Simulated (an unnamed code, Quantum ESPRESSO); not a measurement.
# Ru(0001) under a row of overlayers, part 7 of 9

Wanted: work-function changes of Ru(0001) along a row of adsorbates.

Quantum ESPRESSO 7.5; plane-wave DFT, PBE, GBRV ultrasoft pseudopotentials; geometry by the unnamed code with PAW datasets.

So far. Step 9 (Ground state, Sn overlayer): The covered face stands at 3.58 eV against 5.07 eV when clean. Step 9 (Ground state, Sn overlayer): Inside the slab this potential holds the local part of the pseudopotentials, which can be repulsive at the nuclei; only its value in the vacuum has a meaning of its own.

## (10) Projected density of states, Sn overlayer

Input file Sn.pdos.in:

```
&projwfc
  prefix = 'Sn.esm'
  outdir = './out'
  filpdos = 'Sn.pdos'
  Emin = -12.314
  Emax = -0.314
  DeltaE = 0.1
  ngauss = 0
  degauss = 0.01
/
```

On the command line:

```
OMP_NUM_THREADS=1 mpirun -n 4 projwfc.x -in Sn.pdos.in > Sn.pdos.out
```

Numbers of over 12 decimals in the logs are rounded to 6 here.

Log:

```text
[banner, memory and clock lines left out]
Program PROJWFC v.7.5 starts

          URL

     ./out/Sn.esm.save/

     IMPORTANT: XC functional enforced from input :
     Exchange-correlation= PBE
                           (   1   4   3   4   0   0   0)
     Any further DFT definition will be discarded
     Please, verify this is what you really want

     negative rho (up, down):  3.105E-01 0.000E+00

     Gaussian broadening (read from input): ngauss,degauss=   0    0.010000

     Calling projwave ....
     one sub-group per band group will be used

     linear algebra parallelized on   4 procs

  Problem Sizes
  natomwfc =           61
  nx       =           31
  nbnd     =           47
  nkstot   =           19
  npwx     =         1173
  nkb      =           90

     Atomic states used for projection
     (read from pseudopotential files):

     state #   1: atom   1 (Ru ), wfc  1 (l=0 m= 1)
     state #   2: atom   1 (Ru ), wfc  2 (l=1 m= 1)
     state #   3: atom   1 (Ru ), wfc  2 (l=1 m= 2)
     state #   4: atom   1 (Ru ), wfc  2 (l=1 m= 3)
     state #   5: atom   1 (Ru ), wfc  3 (l=2 m= 1)
     state #   6: atom   1 (Ru ), wfc  3 (l=2 m= 2)
     state #   7: atom   1 (Ru ), wfc  3 (l=2 m= 3)
     state #   8: atom   1 (Ru ), wfc  3 (l=2 m= 4)
     state #   9: atom   1 (Ru ), wfc  3 (l=2 m= 5)
     state #  10: atom   1 (Ru ), wfc  4 (l=0 m= 1)
     state #  11: atom   1 (Ru ), wfc  5 (l=1 m= 1)
     state #  12: atom   1 (Ru ), wfc  5 (l=1 m= 2)
     state #  13: atom   1 (Ru ), wfc  5 (l=1 m= 3)
     state #  14: atom   2 (Ru ), wfc  1 (l=0 m= 1)
     state #  15: atom   2 (Ru ), wfc  2 (l=1 m= 1)
     state #  16: atom   2 (Ru ), wfc  2 (l=1 m= 2)
     state #  17: atom   2 (Ru ), wfc  2 (l=1 m= 3)
     state #  18: atom   2 (Ru ), wfc  3 (l=2 m= 1)
     state #  19: atom   2 (Ru ), wfc  3 (l=2 m= 2)
     state #  20: atom   2 (Ru ), wfc  3 (l=2 m= 3)
     state #  21: atom   2 (Ru ), wfc  3 (l=2 m= 4)
     state #  22: atom   2 (Ru ), wfc  3 (l=2 m= 5)
     state #  23: atom   2 (Ru ), wfc  4 (l=0 m= 1)
     state #  24: atom   2 (Ru ), wfc  5 (l=1 m= 1)
     state #  25: atom   2 (Ru ), wfc  5 (l=1 m= 2)
     state #  26: atom   2 (Ru ), wfc  5 (l=1 m= 3)
     state #  27: atom   3 (Ru ), wfc  1 (l=0 m= 1)
     state #  28: atom   3 (Ru ), wfc  2 (l=1 m= 1)
     state #  29: atom   3 (Ru ), wfc  2 (l=1 m= 2)
     state #  30: atom   3 (Ru ), wfc  2 (l=1 m= 3)
     state #  31: atom   3 (Ru ), wfc  3 (l=2 m= 1)
     state #  32: atom   3 (Ru ), wfc  3 (l=2 m= 2)
     state #  33: atom   3 (Ru ), wfc  3 (l=2 m= 3)
     state #  34: atom   3 (Ru ), wfc  3 (l=2 m= 4)
     state #  35: atom   3 (Ru ), wfc  3 (l=2 m= 5)
     state #  36: atom   3 (Ru ), wfc  4 (l=0 m= 1)
     state #  37: atom   3 (Ru ), wfc  5 (l=1 m= 1)
     state #  38: atom   3 (Ru ), wfc  5 (l=1 m= 2)
     state #  39: atom   3 (Ru ), wfc  5 (l=1 m= 3)
     state #  40: atom   4 (Ru ), wfc  1 (l=0 m= 1)
     state #  41: atom   4 (Ru ), wfc  2 (l=1 m= 1)
     state #  42: atom   4 (Ru ), wfc  2 (l=1 m= 2)
     state #  43: atom   4 (Ru ), wfc  2 (l=1 m= 3)
     state #  44: atom   4 (Ru ), wfc  3 (l=2 m= 1)
     state #  45: atom   4 (Ru ), wfc  3 (l=2 m= 2)
     state #  46: atom   4 (Ru ), wfc  3 (l=2 m= 3)
     state #  47: atom   4 (Ru ), wfc  3 (l=2 m= 4)
     state #  48: atom   4 (Ru ), wfc  3 (l=2 m= 5)
     state #  49: atom   4 (Ru ), wfc  4 (l=0 m= 1)
     state #  50: atom   4 (Ru ), wfc  5 (l=1 m= 1)
     state #  51: atom   4 (Ru ), wfc  5 (l=1 m= 2)
     state #  52: atom   4 (Ru ), wfc  5 (l=1 m= 3)
     state #  53: atom   5 (Sn ), wfc  1 (l=2 m= 1)
     state #  54: atom   5 (Sn ), wfc  1 (l=2 m= 2)
     state #  55: atom   5 (Sn ), wfc  1 (l=2 m= 3)
     state #  56: atom   5 (Sn ), wfc  1 (l=2 m= 4)
     state #  57: atom   5 (Sn ), wfc  1 (l=2 m= 5)
     state #  58: atom   5 (Sn ), wfc  2 (l=0 m= 1)
     state #  59: atom   5 (Sn ), wfc  3 (l=1 m= 1)
     state #  60: atom   5 (Sn ), wfc  3 (l=1 m= 2)
     state #  61: atom   5 (Sn ), wfc  3 (l=1 m= 3)

[... projections of each state ...]
Lowdin Charges:

     Atom #   1: total charge =  15.9696, s =  2.3629,
     Atom #   1: total charge =  15.9696, p =  6.9068, pz=  2.2361, px=  2.3353, py=  2.3353,
     Atom #   1: total charge =  15.9696, d =  6.6998, dz2=  1.2857, dxz=  1.3855, dyz=  1.3855, dx2-y2=  1.3215, dxy=  1.3215,
     Atom #   2: total charge =  15.9825, s =  2.3088,
     Atom #   2: total charge =  15.9825, p =  7.0572, pz=  2.3590, px=  2.3491, py=  2.3491,
     Atom #   2: total charge =  15.9825, d =  6.6165, dz2=  1.3339, dxz=  1.2993, dyz=  1.2993, dx2-y2=  1.3420, dxy=  1.3420,
     Atom #   3: total charge =  15.9916, s =  2.3025,
     Atom #   3: total charge =  15.9916, p =  7.0531, pz=  2.3644, px=  2.3443, py=  2.3443,
     Atom #   3: total charge =  15.9916, d =  6.6360, dz2=  1.3061, dxz=  1.3414, dyz=  1.3414, dx2-y2=  1.3235, dxy=  1.3235,
     Atom #   4: total charge =  16.2568, s =  2.3474,
     Atom #   4: total charge =  16.2568, p =  7.1168, pz=  2.3512, px=  2.3828, py=  2.3828,
     Atom #   4: total charge =  16.2568, d =  6.7926, dz2=  1.3343, dxz=  1.4005, dyz=  1.4005, dx2-y2=  1.3286, dxy=  1.3286,
     Atom #   5: total charge =  13.6430, s =  1.3374,
     Atom #   5: total charge =  13.6430, p =  2.3256, pz=  0.8776, px=  0.7240, py=  0.7240,
     Atom #   5: total charge =  13.6430, d =  9.9800, dz2=  1.9957, dxz=  1.9976, dyz=  1.9976, dx2-y2=  1.9946, dxy=  1.9946,
     Spilling Parameter:   0.0020

Note: The following floating-point exceptions are signalling: IEEE_DIVIDE_BY_ZERO IEEE_UNDERFLOW_FLAG
Note: The following floating-point exceptions are signalling: IEEE_DIVIDE_BY_ZERO IEEE_UNDERFLOW_FLAG
Note: The following floating-point exceptions are signalling: IEEE_DIVIDE_BY_ZERO IEEE_UNDERFLOW_FLAG
Note: The following floating-point exceptions are signalling: IEEE_DIVIDE_BY_ZERO IEEE_UNDERFLOW_FLAG
```

Numbers from this step:

```
spilling of the projection : 0.002
```

Projected DOS an atom over height of the atomic layer and energy from the Fermi level. Columns are the atomic layers from the bottom up.

Ten even steps from '0' (0.00 states/eV) to '9' (2.52 states/eV), each cell a mean:
```
77741
64451
44341
62240
73351
43341
75561
95550
66661
55661
34451
45441
45562
45451
44440
27741
15521
02211
00000
00000
00000
00001
```
Columns: height of the atomic layer (Å) from -4.43 to 4.43 (not evenly spaced); rows upwards: energy from the Fermi level (eV) from -8.00 to 1.20.

The atomic orbitals miss 0.2 % of the occupied states; for empty states the projections can miss much more.

## (11) Geometry from the unnamed code, Pb overlayer

Level of this step: plane-wave DFT, PBE, unnamed-code PAW (unnamed code).

System of this step: Ru(0001), 4 layers, one monolayer of Pb on fcc sites. The cell holds 5 atoms: 4 Ru and 1 Pb. Its edges and angles: a = 2.700 Å, b = 2.700 Å, c = 25.415 Å, α = 90.0°, β = 90.0°, γ = 60.0°. It derives from Ru. Vacuum lies along c.

Input file input.yaml:

```yaml
crystal:
  lattice:
    - [2.7, 0.0, 0.0]
    - [1.35, 2.3382685902, 0.0]
    - [0.0, 0.0, 25.4152]
  atoms:
    - { symbol: Ru, position: [0.6666666667, 0.6666666667, 0.3265762221] }
    - { symbol: Ru, position: [0.0, 0.0, 0.4107148478] }
    - { symbol: Ru, position: [0.6666666667, 0.6666666667, 0.4948534735] }
    - { symbol: Ru, position: [0.0, 0.0, 0.5789920992] }
    - { symbol: Pb, position: [0.3333333333, 0.3333333333, 0.6761421866] }
kpoints:
  mp_grid: { grid: [12, 12, 1] }
hamiltonian:
  xc: pbe
scf:
  occupations: { method: fermi_dirac, width: 0.1 }
  convergence: { dr2_threshold: 1.0e-08 }
efield:
  axis: 3
  dipole_correction: true
  ramp_position: 0.97
  ramp_width: 0.04
relax:
  f_tol: 0.01
  constraints: [{ sites: [0, 1] }]
output:
  write_potential: true
  write_density: true
  volumetric_format: npy
```

On the command line:

```
dft run input.yaml --threads 4 --pin off --max-ram 8192MiB --backend cpu --events-out ev --progress --plain --runs-dir out
```

Log:

```text
[...]
Crystal: 5 atoms, lattice volume = 160.454 Å³
Basis set: ecut = 420 eV, 3199 PW (Γ), exchange–correlation on 40×40×360 points (8 copies of the dense FFT grid, shifted against one another)
Bands: 47, of which v1, the nominal top of the filled ones, is band 39 counted from 1 (38 counted from 0)
Symmetry: 6 space group operations
[...]
--- Relaxed structure (5 steps of the walk, 5 accepted, 0 SCFs on fresh bases) ---
  F+E_penalty+E_count = -35417.29937772 eV   max|allowed force component| = 8.411e-4 eV/Å
  atoms:
    - { symbol: Ru, position: [0.666667, 0.666667, 0.3265762221] }
[...]
- { symbol: Ru, position: [0.666667, 0.666667, 0.495329] }
[...]
- { symbol: Pb, position: [0.333333, 0.333333, 0.680443] }
[key lines of the parts left out:]
SCF converged after 6 iterations
Free energy (F): -35417.299378 eV
Fermi energy:    8.124288 eV
Dipole field:    D = 0.076799 V/Å  (p = 0.068100 e·Å, saw-weighted, corrected)
Work function:   Φ+ = 3.0814 eV   Φ− = 5.0333 eV
```

Wall time 18 s (4 threads); peak memory 0.44 GiB.

Step by step:

| step | energy less that of the first step (eV) | largest force component (eV/Å) |
| --- | --- | --- |
| 1 | 0.0000 | 0.7594 |
| 2 | -0.0088 | 0.4688 |
| 3 | -0.0144 | 0.4714 |
| 4 | -0.0388 | 0.0175 |
| 5 | -0.0388 | 0.0008 |

Forces are held to the 6 operations that the run works with; a distortion that breaks them can't arise in this run.

The atoms that moved most (Å):

| atom | dx | dy | dz | length |
| --- | --- | --- | --- | --- |
| Pb5 | 0.000 | 0.000 | 0.109 | 0.109 |
| Ru4 | 0.000 | 0.000 | -0.025 | 0.025 |
| Ru3 | 0.000 | 0.000 | 0.012 | 0.012 |

Final coordinates:

```xyz
5
Lattice="2.7000 0.0000 0.0000 1.3500 2.3383 0.0000 0.0000 0.0000 25.4152" Properties=species:S:1:pos:R:3
Ru    2.7000    1.5588    8.3000
Ru    0.0000    0.0000   10.4384
Ru    2.7000    1.5588   12.5889
Ru    0.0000    0.0000   14.6904
Pb    1.3500    0.7794   17.2936
```

The relaxation lowers the energy by 8 meV an atom. Held were the atoms numbered 1 and 2; the forces quoted are those on the free ones.

This step gave:

* free energy: -35417.2994 eV
* energy at zero smearing: -35417.2168 eV
* smearing term TS: 0.1651 eV
* Fermi energy: 8.124 eV
* work function of the upper face: 3.081 eV
* work function of the lower face: 5.033 eV
* dipole along the normal: 0.06810 e·Å

[end of part 7 of 9]

[Logs are printed without paths, hosts, clocks, repeated set-up lines and the standing remarks that a program may print on its own settings, such as how far it seeks lower states.]

[Hosts, paths, dates, database ids (printed as entryN), source tags and the programs' standing remarks are cut or masked in the printed files.]

[Maps of the electrostatic potential energy from the unnamed code leave out the sawtooth potential of an applied field or a dipole correction, so their vacuum need not be flat; planar profiles and work functions include it.]
